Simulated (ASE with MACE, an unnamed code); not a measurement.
# Hydroxylated alpha-Al2O3(0001) and trimethylgallium: energies of the steps

Which steps of the reaction of trimethylgallium with hydroxylated alpha-Al2O3(0001) release energy, and how far does that hang on the level of theory?

Calculated with the unnamed code: Kohn-Sham DFT, PBE+D3(BJ), PAW (set soft_2), plane waves; cutoff 420 eV, fermi-dirac smearing of 0.025 eV (for the slabs). Every cell is relaxed with this functional, then solved at fixed geometry with r2SCAN+D4, PBE+D3(BJ) on a denser mesh, PBE, RPBE+D3(BJ) and HSE06+D3(BJ). Cutoffs: 420 eV for PBE+D3(BJ), PBE, RPBE+D3(BJ) and HSE06+D3(BJ); 500 eV for r2SCAN+D4.

**The cells**

The cell holds 76 atoms: 16 Al, 36 O and 24 H. Cell: a = 9.580 Å, b = 9.580 Å, c = 22.300 Å, α = 90.0°, β = 90.0°, γ = 120.0°. It derives from Al2O3 (hydroxylated alpha-Al2O3(0001)). The starting structure: Corundum (0001), 2 x 2 cells, three layers of O, the outer two all OH (lattice constants typed as starting values near PBE's), about 15 Å of vacuum, lower atoms held. Vacuum lies along c. 32 atoms are held.

- Trimethylgallium on hydroxylated alpha-Al2O3(0001): one whole molecule of trimethylgallium lowered over an O-H group, eased by MACE.
- Trimethylgallium after losing CH4 on hydroxylated alpha-Al2O3(0001): the H of one O-H group replaced by the Ga fragment of trimethylgallium less one ligand, eased by MACE.
- Trimethylgallium fragment with one ligand changed to OH on hydroxylated alpha-Al2O3(0001): the bound fragment with one more ligand replaced by OH, eased by MACE.

Molecules sit alone in boxes of 12 to 16 Å, at Γ at every level, with a smearing of 0.01 eV.

The input of the single point on the relaxed bare surface:

```yaml
crystal:
  lattice:
    - [9.58, 0.0, 0.0]
    - [-4.79, 8.29652, 0.0]
    - [0.0, 0.0, 22.3]
  atoms:
    - { symbol: Al, position: [0.00466, 0.99967, 0.14506] }
    - { symbol: Al, position: [0.34142, 0.17341, 0.22808] }
    - { symbol: Al, position: [0.17243, 0.33447, 0.1296] }
    - { symbol: Al, position: [0.17153, 0.3337, 0.24452] }
    [... 70 atom lines left out ...]
    - { symbol: H, position: [0.75832, 0.74072, 0.31756] }
    - { symbol: H, position: [0.75941, 0.51138, 0.31848] }
kpoints:
  mp_grid: { grid: [1, 1, 1] }
hamiltonian:
  xc: pbe
  dispersion: d3bj
scf:
  occupations: { method: fermi_dirac, width: 0.025 }
output:
  forces: true
  populations: true
  dos:
    method: { smearing: { sigma: 0.08 } }
    de: 0.1
    projected:
      site_lists:
        Al: [Al]
        H: [H]
        O: [O]
        slab: [... 76 sites ...]
  eigenvalues: true
  write_density: true
  write_potential: true
  volumetric_format: npy
```

| cell | formula | k-mesh | relaxation steps | gain on relaxing (eV) | free energy, PBE+D3(BJ) (eV) | Kohn-Sham gap (eV) | time of its runs on this page |
| --- | --- | --- | --- | --- | --- | --- | --- |
| hydroxylated alpha-Al2O3(0001) | Al16H24O36 | 1×1×1 | 3 | 0.02 | -29478.692 | 4.34 | 4.2 min |
| trimethylgallium on hydroxylated alpha-Al2O3(0001) | Al16GaH33C3O36 | 1×1×1 | 27 | 0.42 | -34159.624 | 4.25 | 8 min |
| trimethylgallium after losing CH4 on hydroxylated alpha-Al2O3(0001) | Al16GaH29C2O36 | 1×1×1 | 33 | 0.51 | -33844.578 | 4.30 | 8.7 min |
| trimethylgallium fragment with one ligand changed to OH on hydroxylated alpha-Al2O3(0001) | Al16GaH27CO37 | 1×1×1 | 10 | 0.23 | -34129.075 | 4.18 | 5.6 min |
| CH4 | H4C | 1×1×1 | 4 | 0.10 | -315.741 | 8.89 | 32 s |
| H2O | H2O | 1×1×1 | 4 | 0.15 | -599.231 | 6.23 | 30 s |
| trimethylgallium | GaH9C3 | 1×1×1 | 4 | 0.01 | -4680.260 | 4.86 | 2 min |

The gap is that between the highest filled and lowest empty Kohn-Sham level; a dash marks none computed or no clear gap. Times come from shared hosts and are rough.

**Reaction energies**

Products less reactants, from the free energies above and their like at the other levels, in eV; negative values release energy:

| change | PBE+D3(BJ) | r2SCAN+D4 | PBE+D3(BJ), denser mesh | PBE | RPBE+D3(BJ) | HSE06+D3(BJ) |
| --- | --- | --- | --- | --- | --- | --- |
| adsorption of trimethylgallium | -0.67 | - | -0.69 | 0.01 | -0.87 | -0.75 |
| ligand exchange: surface + trimethylgallium → bound fragment + CH4 | -1.37 | - | -1.38 | -0.89 | -1.78 | -1.48 |
| co-reactant step: bound fragment + H2O → OH + CH4 | -1.01 | -1.16 | -1.00 | -1.08 | -0.89 | -1.03 |

Worked for the first row at PBE+D3(BJ): (-34159.624) − (-29478.692) − (-4680.260) = -0.672 eV (from unrounded energies).

**What the relaxations did**

Bonds are pairs closer than 1.18 times the sum of covalent radii, pairs of two metal atoms left out; a bond counts as made or broken only if it crosses from under that bound to over 1.3 times, or back. All concern the added atoms.

| cell | bonds to the surface at the end | nearest contact (Å) | made in DFT | broken in DFT | largest move (Å) |
| --- | --- | --- | --- | --- | --- |
| trimethylgallium on hydroxylated alpha-Al2O3(0001) | none | H–H 1.79 | none | none | 1.98 |
| trimethylgallium after losing CH4 on hydroxylated alpha-Al2O3(0001) | 2 Ga–O | Ga–O 1.90 | 1 Ga–O | none | 4.12 |
| trimethylgallium fragment with one ligand changed to OH on hydroxylated alpha-Al2O3(0001) | 2 Ga–O | O–H 1.74 | none | none | 0.96 |

**Findings**

Row 1 releases 0.67 eV at PBE+D3(BJ). The molecule stays whole, with no bond to the surface by this rule (its most stretched bond, C–Ga, goes from 1.98 Å in the gas to 2.02 Å). At the same geometries the levels give -0.87 (RPBE+D3(BJ)) to 0.01 eV (PBE), the denser mesh moves it by -0.02 eV and the D3 term supplies -0.68 eV of it. Row 2 releases 1.37 eV at PBE+D3(BJ). At the same geometries the levels give -1.78 (RPBE+D3(BJ)) to -0.89 eV (PBE), the denser mesh moves it by -0.01 eV and the D3 term supplies -0.48 eV of it. Row 3 releases 1.01 eV at PBE+D3(BJ). At the same geometries the levels give -1.16 (r2SCAN+D4) to -0.89 eV (RPBE+D3(BJ)), the denser mesh leaves it within 0.01 eV and the D3 term supplies +0.07 eV of it. Counted from the adsorbed state, the exchange releases 0.69 eV, with the by-product taken away as gas.

Limits: These are static energies with no barriers, zero-point energy or heat. Where a gas molecule is taken up, its entropy is lost, which at room temperature and above is worth several tenths of an eV to over 1 eV a molecule and isn't counted. All slabs, the starting one too, were first eased by a machine-learned potential, and one starting arrangement a cell was relaxed; others may lie lower. Only one face is changed, and the cells carry no dipole correction. Levels with D3 or D4 differ in the size of their dispersion terms as well as in the functional. In some runs the program notes that the exchange-correlation potential is rough where the density is thin.

Runs without a result, left out: r2SCAN+D4, timeout.

Measured cost of this study's runs, whether or not they are used above, on shared hosts:

| program | run | level | formula | atoms | k-mesh | cutoff | hardware | runs | wall time |
| --- | --- | --- | --- | --- | --- | --- | --- | --- | --- |
| unnamed code | SCF | PBE+D3(BJ) | various | 3 to 89 | 1×1×1 to 2×2×1 | 420 eV | 4 threads of Arm Neoverse V1 | 8 | 1.3 to 34 s each |
| unnamed code | relaxation of atoms | PBE+D3(BJ) | various | 3 to 89 | 1×1×1 | 420 eV | 4 threads of Arm Neoverse V1 | 7 | 4.8 s to 4.3 min each |
| unnamed code | SCF and DOS | PBE+D3(BJ) | various | 3 to 89 | 1×1×1 | 420 eV | 4 threads of Arm Neoverse V1 | 7 | 1.5 to 18 s each |
| unnamed code | SCF | r2SCAN+D4 | various | 3 to 89 | 1×1×1 | 500 eV | 4 threads of Arm Neoverse V1 | 6 | 14 to 45 s each |
| unnamed code | SCF (stopped at its time limit) | r2SCAN+D4 | GaH9C3 | 13 | 1×1×1 | 500 eV | 4 threads of Arm Neoverse V1 | 1 | 68 s |
| unnamed code | SCF | PBE | various | 3 to 89 | 1×1×1 | 420 eV | 4 threads of Arm Neoverse V1 | 7 | 1.3 to 9.4 s each |
| unnamed code | SCF | RPBE+D3(BJ) | various | 3 to 89 | 1×1×1 | 420 eV | 4 threads of Arm Neoverse V1 | 7 | 1.4 to 10 s each |
| unnamed code | SCF | HSE06+D3(BJ) | various | 3 to 89 | 1×1×1 | 420 eV | 4 threads of Arm Neoverse V1 | 7 | 4.9 s to 2.7 min each |

[Logs are printed without paths, hosts, clocks, repeated set-up lines and the standing remarks that a program may print on its own settings, such as how far it seeks lower states.]

[Hosts, paths, dates, database ids (printed as entryN), source tags and the programs' standing remarks are cut or masked in the printed files.]
